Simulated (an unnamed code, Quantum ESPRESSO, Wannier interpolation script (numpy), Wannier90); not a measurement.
**1T TaS2 monolayer: intrinsic spin Hall effect**

How well does 1T TaS2 monolayer turn a charge current into a spin current?

Main program and level: unnamed code; PBE, plane waves, spinors with spin–orbit coupling; Wannier interpolation.

## 1. Starting point

The cell holds 3 atoms: 1 Ta and 2 S. Cell: a = 3.773 Å, b = 3.773 Å, c = 16.170 Å, α = 90.0°, β = 90.0°, γ = 120.0°. own sheet built from covalent radii, 13 A of vacuum; start for a relaxation. Vacuum lies along c.

 

## 2. Coarse relaxation

The built sheet is only a guess, so atoms and in-plane cell are relaxed first, cheaply: no spin–orbit coupling and a coarse mesh. The height of the cell is held.

File input.yaml:

```yaml
crystal:
  lattice:
    - [3.773, 0.0, 0.0]
    - [-1.8865, 3.267514, 0.0]
    - [0.0, 0.0, 16.17]
  atoms:
    - { symbol: Ta, position: [0.0, 0.0, 0.5] }
    - { symbol: S, position: [0.33333333, 0.66666667, 0.59813068] }
    - { symbol: S, position: [0.66666667, 0.33333333, 0.40186932] }
kpoints:
  mp_grid: { grid: [5, 5, 1] }
scf:
  occupations: { method: fermi_dirac, width: 0.05 }
  max_iter: 100
hamiltonian:
  xc: pbe
relax:
  adjacent_minimum: "off"
  f_tol: 0.05
  max_steps: 40
  cell: { fix: [c, alpha, beta] }
```

Command:

```
$ dft run input.yaml --threads 4 --pin off --max-ram 10240MiB --backend cpu --events-out ev --progress --plain --runs-dir out
```

Numbers of over 12 decimals in the logs are rounded to 6 here.

Output:

```text
Engine: dft, x86_64-unknown-linux-gnu
Pseudopotentials: kind: paw
Pseudopotential: Ta, paw, valence charge 13, recommended cutoff 420 eV (normal), Ta.paw
Pseudopotential: S, paw, valence charge 6, recommended cutoff 420 eV (normal), S.paw
Functional definition: PBE
  parameter kappa = 0.804
  parameter beta = 0.066725
  exchange = pbe_x(kappa = kappa, mu = beta*pi^2/3)
[...]
F+E_penalty+E_count = -11739.52692408 eV   max|allowed force component| = 5.926e-4 eV/Å   (the final SCF, on the basis selected at the relaxed cell)
  cell:  # Å, volume = 161.4732 Å³
    - [3.395704, 0, 0]
    - [-1.697852, 2.940766, 0]
    - [0, 0, 16.17]
  atoms:
    - { symbol: Ta, position: [0, 0, 0.5] }
    - { symbol: S, position: [0.333333, 0.666667, 0.593912] }
    - { symbol: S, position: [0.666667, 0.333333, 0.406088] }
[key lines of the parts left out:]
SCF converged after 5 iterations
Free energy (F): -11739.526924 eV
Fermi energy:    0.548208 eV
P = ⅓ Tr σ = -0.0035 GPa (-0.035 kbar)
```

Wall time 3.7 s (4 threads of Intel Xeon Platinum 8559C (Emerald Rapids), shared host); peak memory 0.49 GiB.

Step by step:

```csv
step,energy less that of the first step (eV),largest force component (eV/Å),pressure (GPa),volume (Å³)
1,0.0000,2.3147,-7.07,199.35
2,-0.8639,0.0587,-2.95,189.73
3,-1.2157,0.4702,-0.36,171.25
4,-1.2796,0.2323,0.09,157.95
5,-1.2919,0.0176,-0.03,161.93
6,-1.2921,0.0009,0.00,161.47
7*,-1.2912,0.0006,0.00,161.47
```

Relaxation steps marked * repeat the geometry before them on a plane-wave basis chosen anew for their cell, so energy and pressure can jump there.

Forces are held to the 12 operations that the run works with; a distortion that breaks them can't arise in this run.

```csv
cell as run,before,after,change
a (Å),3.773,3.396,-10.0 %
b (Å),3.773,3.396,-10.0 %
```

The atoms that moved most (Å, along periodic axes as changes of fractional coordinates times the final cell, across vacuum about the mean position):

```csv
atom,dx,dy,dz,length
S2,0.000,0.000,-0.068,0.068
S3,0.000,0.000,0.068,0.068
```

The relaxed structure:

```xyz
3
Lattice="3.3957 0.0000 0.0000 -1.6979 2.9408 0.0000 0.0000 0.0000 16.1700" Properties=species:S:1:pos:R:3
Ta    0.0000    0.0000    8.0850
S     0.0000    1.9605    9.6036
S     1.6979    0.9803    6.5664
```

## 3. Relaxation

A finer mesh and a tighter force limit carry the relaxation on; a new start also renews the basis for the changed cell.

File input.yaml:

```yaml
crystal:
  lattice:
    - [3.3957041819, 0.0, 0.0]
    - [-1.697852091, 2.9407660853, 0.0]
    - [0.0, 0.0, 16.17]
  atoms:
    - { symbol: Ta, position: [0.0, 0.0, 0.5] }
    - { symbol: S, position: [0.3333333333, 0.6666666667, 0.5939117012] }
    - { symbol: S, position: [0.6666666667, 0.3333333333, 0.4060882988] }
kpoints:
  mp_grid: { grid: [8, 8, 1] }
scf:
  occupations: { method: fermi_dirac, width: 0.05 }
  max_iter: 100
hamiltonian:
  xc: pbe
relax:
  adjacent_minimum: "off"
  f_tol: 0.01
  max_steps: 60
  cell: { fix: [c, alpha, beta] }
```

Output:

```text
[...]
Crystal: 3 atoms, lattice volume = 161.473 Å³
Basis set: ecut = 420 eV, 3163 PW (Γ), exchange–correlation on 48×48×240 points (8 copies of the dense FFT grid, shifted against one another)
Bands: 17, of which v1, the nominal top of the filled ones, is band 13 counted from 1 (12 counted from 0)
Symmetry: 12 space group operations
[...]
k-points: 10 of 64
[...]
-0.000000       0.000000       0.010354
  P = ⅓ Tr σ = -0.0215 GPa (-0.215 kbar)
--- Relaxed structure (3 steps of the walk, 2 accepted, 1 SCFs on fresh bases) ---
[...]
cell:  # Å, volume = 160.1911 Å³
    - [3.382197, 2.8752811499394467e-11, 0]
    - [-1.691098, 2.929068, 0]
    - [0, 0, 16.17]
  atoms:
    - { symbol: Ta, position: [0, 0, 0.5] }
    - { symbol: S, position: [0.333333, 0.666667, 0.594752] }
    - { symbol: S, position: [0.666667, 0.333333, 0.405248] }
[key lines of the parts left out:]
SCF converged after 4 iterations
Free energy (F): -11739.477818 eV
Fermi energy:    0.497541 eV
```

The job ended after 1.6 s (4 threads; peak memory 0.48 GiB).

The steps of the relaxation:

```csv
step,energy less that of the first step (eV),largest force component (eV/Å),pressure (GPa),volume (Å³)
1,0.0000,0.1192,0.02,161.47
2,-0.0001,0.1524,-0.12,158.85
3,-0.0025,0.0034,-0.02,160.19
4*,-0.0024,0.0034,-0.02,160.19
```

Relaxation steps marked * repeat the geometry before them on a plane-wave basis chosen anew for their cell, so energy and pressure can jump there. Relaxation step 2 was tried and not accepted.

Forces are held to the 12 operations that the run works with; a distortion that breaks them can't arise in this run.

```csv
cell as run,before,after,change
a (Å),3.396,3.382,-0.4 %
b (Å),3.396,3.382,-0.4 %
```

The atoms that moved most (Å, along periodic axes as changes of fractional coordinates times the final cell, across vacuum about the mean position):

```csv
atom,dx,dy,dz,length
S2,0.000,0.000,0.014,0.014
S3,0.000,0.000,-0.014,0.014
```

The relaxed structure:

```xyz
3
Lattice="3.3822 0.0000 0.0000 -1.6911 2.9291 0.0000 0.0000 0.0000 16.1700" Properties=species:S:1:pos:R:3
Ta    0.0000    0.0000    8.0850
S     0.0000    1.9527    9.6171
S     1.6911    0.9764    6.5529
```

## 4. Self-consistent run

A spin Hall current needs spin–orbit coupling here, so the states are spinors from the start. The run fixes the density and the energy scale for the windows of the Wannier step. A path through the zone is solved too, as a test for the model.

File input.yaml:

```yaml
crystal:
  lattice:
    - [3.3821965332, 0.0, 0.0]
    - [-1.6910982666, 2.9290681184, 0.0]
    - [0.0, 0.0, 16.17]
  atoms:
    - { symbol: Ta, position: [0.0, 0.0, 0.5] }
    - { symbol: S, position: [0.3333333333, 0.6666666667, 0.594752144] }
    - { symbol: S, position: [0.6666666667, 0.3333333333, 0.405247856] }
kpoints:
  mp_grid: { grid: [7, 7, 1] }
  band_path:
    path:
      - [0.0, 0.0, 0.0]
      - [0.5, 0.0, 0.0]
      - [0.3333333333, 0.3333333333, 0.0]
      - [0.0, 0.0, 0.0]
    npoints: 15
scf:
  occupations: { method: fermi_dirac, width: 0.05 }
  n_extra_bands: 13
  max_iter: 120
  mixing: { preconditioner: kerker_dos }
hamiltonian:
  xc: pbe
magnetization:
  noncollinear: true
  spin_orbit: true
output:
  write_bands: true
  eigenvalues: true
checkpoint:
  write: ck
```

Output:

```text
[...]
non-collinear run that drives no moment, with spin-orbit: no starting moment large enough to seed its density (crystal.atoms[].spin), no starting occupations that ask for one, no magnetisation constraint and no magnetic field, so the semilocal B_xc is pinned to zero
Crystal: 3 atoms, lattice volume = 160.191 Å³
Basis set: ecut = 420 eV, 3163 PW (Γ)
Bands: 38, of which v1, the nominal top of the filled ones, is band 25 counted from 1 (24 counted from 0)
Symmetry: 12 space group operations + 12 with time reversal
[...]
k-points: 8 of 49
Projection manifold: j_resolved (fully-relativistic pseudo-atomic orbitals)
[...]
spin=Noncollinear: DOS-adaptive Kerker preconditioning applied to the charge; magnetization (m_x, m_y, m_z) channels mix plain (no charge-response kernel on spin).
SCF iter   1: F=—  HF=-11762.613452 eV  |F-HF|=—  |Δ(HF+E_count)|=         —  Δρ=3.09e-2  dr2=2.13e0  dr2_m=0.00e0 (ungated)  ethr=3.10e-3  |M|=0.00e0 ∫|m|=0.00e0 μB  |m|>n=0.0e0 m-floor=0.0e0 τ_xc=0.0e0  β_m=0.30  ⟨swp⟩=11.0  Hψ=1013  notcnv=0  defer=10
[...]
SCF iter  15: F=-11762.018252 eV  HF=-11762.018250 eV  |F-HF|=2.38e-6  |Δ(HF+E_count)|=   2.09e-5  Δρ=1.57e-6  dr2=6.27e-9  dr2_m=0.00e0 (ungated)  ethr=4.00e-10  |M|=0.00e0 ∫|m|=0.00e0 μB  |m|>n=0.0e0 m-floor=0.0e0 τ_xc=0.0e0  ⟨swp⟩=14.6  Hψ=731  notcnv=0
SCF 1 converged in 15 iterations: F = -11762.018252 eV  dr2 = 6.27e-9
[...]
NSCF: frozen V_eff on 46 k-points
SCF converged after 15 iterations
Magnetization: |M| = 0.0000 μB,  M = (+0.0000, +0.0000, +0.0000) μB
Absolute magnetization: 0.0000 μB (∫|m|)
  site 0: m = (+0.0000, +0.0000, +0.0000) μB, |m| = 0.0000 μB  (R = 1.02 Å)
  site 1: m = (+0.0000, +0.0000, +0.0000) μB, |m| = 0.0000 μB  (R = 1.02 Å)
  site 2: m = (+0.0000, +0.0000, +0.0000) μB, |m| = 0.0000 μB  (R = 1.02 Å)
Free energy (F): -11762.018252 eV
[...]
Internal energy: -11761.988972 eV  (E = F + TS)
E sigma→0 (E₀):  -11762.003612 eV
Entropy (-TS):   -0.029280 eV (-9.760 meV/atom)
Fermi energy:    0.553489 eV
[...]
--- Band table (eV; the first three rows and the last of 8) ---
  k-point 0: bands = [... 21 lower, -0.3102, -0.1779, -0.1779, 0.5724, 0.5724, 0.6604, 0.6604, 1.0838, ... 9 higher]
  k-point 1: bands = [... 21 lower, -1.5471, -1.0044, -1.0044, 0.5363, 0.5363, 1.4481, 1.4481, 1.6906, ... 9 higher]
  k-point 2: bands = [... 21 lower, -1.7534, -1.4802, -1.4802, -0.1000, -0.1000, 2.2131, 2.2131, 2.4670, ... 9 higher]
  k-point 7: bands = [... 21 lower, -3.0759, -2.5715, -2.5715, 1.5410, 1.5410, 1.8417, 1.8417, 2.9101, ... 9 higher]
```

Wall time 6.8 s (4 threads); peak memory 0.8 GiB; 25 s of CPU time.

In the SCF lines HF is the Harris–Foulkes energy and dr2 the Hartree energy of the density residual, in eV; the loop may stop once dr2 is under the threshold and the program's other checks hold. Hψ counts applications of the Hamiltonian.

This step gave:

```yaml
fermi_energy: 0.5535 eV
```

The run, held to time reversal, converged; its Fermi energy lies at 0.55 eV on this program's zero.

## 5. Topological invariants

The run restarts from the converged density, follows the filled states over planes of the zone, and reads parities where the symmetry of the state allows it.

input.yaml, the sections that differ from step 4:

```yaml
kpoints:
  mp_grid: { grid: [7, 7, 1] }
checkpoint:
  read: ck
output:
  topological_invariants: true
# crystal, scf, hamiltonian, magnetization: as in step 4
```

Output:

```text
[...]
Crystal: 3 atoms, lattice volume = 160.191 Å³
Basis set: ecut = 420 eV, 3163 PW (Γ)
Bands: 38, of which v1, the nominal top of the filled ones, is band 25 counted from 1 (24 counted from 0)
Symmetry: 12 space group operations + 12 with time reversal
[...]
k-points: 8 of 49
[...]
smallest gap kept 0 eV, known to 2.5e-4 eV, at k = (0.4286, 0.4286, 0.0000) in reciprocal vectors, cells: 16
  smallest direct gap kept (no minimum is searched for): 0 eV, known to 2.5e-4 eV, at k = (0.0000, 0.0000, 0.0000) in reciprocal vectors
  plane       ν
  k3 = 0      –   in a cell that reaches it, or an image of one, bands 25 and 26 touch: smallest gap kept 0 eV, known to 2.5e-4 eV, at k = (0.0000, 0.0000, 0.0000) in reciprocal vectors
[key lines of the parts left out:]
Converged-ψ floor refinement (derivative, response, wavefunction or occupation consumer): ⟨swp⟩=6.8  Hψ=1364  notcnv=0
SCF converged after 3 iterations
Magnetization: |M| = 0.0000 μB,  M = (+0.0000, +0.0000, +0.0000) μB
Free energy (F): -11762.018252 eV
Fermi energy:    0.553490 eV
```

Elapsed: 2.2 s, on 4 threads; peak memory 0.77 GiB.

Planes of the zone:

```csv
normal,place,result
b3,centre,bands touch or are unresolved
```

With an odd number of electrons, Kramers partners tie the last filled band to the next, so the system conducts and no index is defined.

## 6. Wannier functions

Hall sums need up to millions of k-points, far too many to solve directly. Wannier functions carry the Hamiltonian from a coarse mesh to any point. States in the frozen window are kept exactly on the mesh, and the wide outer window gives the s and p orbitals states to project on.

Trial orbitals: Ta 6s, Ta 5d, S 3s and S 3p (28 spinor functions). The windows are counted from the Fermi energy of the run before: outer to 11.6 eV above it, frozen to 3.0 eV.

input.yaml, as its differences from that of step 5:

```diff
@@ -24,2 +24,18 @@
 output:
-  topological_invariants: true
+  wannier:
+    kmesh: [5, 5, 1]
+    projections:
+      - { species: Ta, l: s, shell: 6 }
+      - { species: Ta, l: d, shell: 5 }
+      - { species: S, l: s, shell: 3 }
+      - { species: S, l: p, shell: 3 }
+    seedname: w
+    disentanglement:
+      window: [-14.26, 12.12]
+      frozen_window: [-14.26, 3.55]
+      conv_tol: 1.0e-07
+      mix: 1.0
+    minimise: true
+    conv_tol: 1.0e-05
+    max_iter: 1500
+    write_tb: true
```

Output:

```text
[...]
Crystal: 3 atoms, lattice volume = 160.191 Å³
Basis set: ecut = 420 eV, 3163 PW (Γ)
Bands: 38, of which v1, the nominal top of the filled ones, is band 25 counted from 1 (24 counted from 0)
Symmetry: 12 space group operations + 12 with time reversal
[...]
k-points: 8 of 49
Projection manifold: j_resolved (fully-relativistic pseudo-atomic orbitals)
[...]
SCF iter   3: F=-11762.018252 eV  HF=-11762.018251 eV  |F-HF|=1.44e-6  |Δ(HF+E_count)|=   3.95e-7  Δρ=1.10e-6  dr2=3.12e-9  dr2_m=0.00e0 (ungated)  ethr=2.43e-11  |M|=0.00e0 ∫|m|=0.00e0 μB  |m|>n=0.0e0 m-floor=0.0e0 τ_xc=0.0e0  ⟨swp⟩=2.4  Hψ=396  notcnv=0
SCF 1 converged in 3 iterations: F = -11762.018252 eV  dr2 = 3.12e-9
[...]
WARN: eigensolver did not converge (k=4): 1 band(s) unlocked after 2 eigensolves, warm-restarted (20 sweeps on the last) at ethr=2.24e-12 eV (storage-precision floor; scheduled 1.00e-12 eV) (lowest unlocked band 37, counted from 0; max residual 1.11e-5 eV among the unlocked bands, 1.11e-5 eV over every band; other slots of this pass that fall short are told together in one closing line; warning suppressed until the next SCF loop or pass starts)
the Wannier pass solved 7 of the 25 points of its mesh, and has the states at the others by symmetry: states obtained by the crystal's operations at points that were solved too leave a residual of 2.86e-13 eV (read by the count's bands and the next), within 1.11e-5 eV
[...]
SCF converged after 3 iterations
Magnetization: |M| = 0.0000 μB,  M = (+0.0000, +0.0000, +0.0000) μB
Absolute magnetization: 0.0000 μB (∫|m|)
  site 0: m = (+0.0000, +0.0000, +0.0000) μB, |m| = 0.0000 μB  (R = 1.02 Å)
  site 1: m = (+0.0000, +0.0000, +0.0000) μB, |m| = 0.0000 μB  (R = 1.02 Å)
  site 2: m = (+0.0000, +0.0000, +0.0000) μB, |m| = 0.0000 μB  (R = 1.02 Å)
Free energy (F): -11762.018252 eV
[...]
Internal energy: -11761.988972 eV  (E = F + TS)
E sigma→0 (E₀):  -11762.003612 eV
Entropy (-TS):   -0.029280 eV (-9.760 meV/atom)
Fermi energy:    0.553490 eV
[...]
--- Band table (eV; the first three rows and the last of 8) ---
  k-point 0: bands = [... 21 lower, -0.3102, -0.1779, -0.1779, 0.5724, 0.5724, 0.6604, 0.6604, 1.0838, ... 9 higher]
  k-point 1: bands = [... 21 lower, -1.5471, -1.0044, -1.0044, 0.5363, 0.5363, 1.4481, 1.4481, 1.6906, ... 9 higher]
  k-point 2: bands = [... 21 lower, -1.7534, -1.4802, -1.4802, -0.1000, -0.1000, 2.2131, 2.2131, 2.4670, ... 9 higher]
  k-point 7: bands = [... 21 lower, -3.0759, -2.5715, -2.5715, 1.5410, 1.5410, 1.8417, 1.8417, 2.9101, ... 9 higher]
Wannier search: line search 1 of at most 1500: gauge-dependent spread (as the search counts it) 9.6915760 Å², largest recent change 3.0e0 Å² and fall left 2.2e-2 Å² against conv_tol 1.0e-5 Å², 0 stops escaped
WARN: <dir> 456 periodic images of 456 elements of H(R) lie 4.88e-4 to 1.95e-3 Å beyond their element's nearest image, near the 9.77e-4 Å window within which an element is shared among its images; whether they share it moves the interpolated H(k) by 1.0e-1 eV (Frobenius norm, root mean square over the Brillouin zone); at the model's own mesh points H(k) does not change
```

Wall time 6.9 s (4 threads); peak memory 0.78 GiB; 24 s of CPU time.

Read from the output:

```yaml
gauge_invariant_spread: 38.00 Å²
total_spread: 43.72 Å²
line_searches_of_the_spread: 47
subspace_iterations: 31
```

The run warns that some states missed the solver's threshold; the test on the path below shows whether that reached the model.

(Continued in part 2 of 2.)

[Logs and program files are shortened in this print: banners, set-up blocks, solver, clock and traceback lines can be left out without a mark of their own.]

[Logs are printed without paths, hosts, clocks, repeated set-up lines and the standing remarks that a program may print on its own settings, such as how far it seeks lower states.]

[Hosts, paths, dates, database ids (printed as entryN), source tags and the programs' standing remarks are cut or masked in the printed files.]

[Where a cell is said to come from a database of computed structures, the database is the Materials Project.]

[Lattice constants of own cells that a recipe calls measured were typed without a cited source.]

[This study's Quantum ESPRESSO runs used version 7.5.]
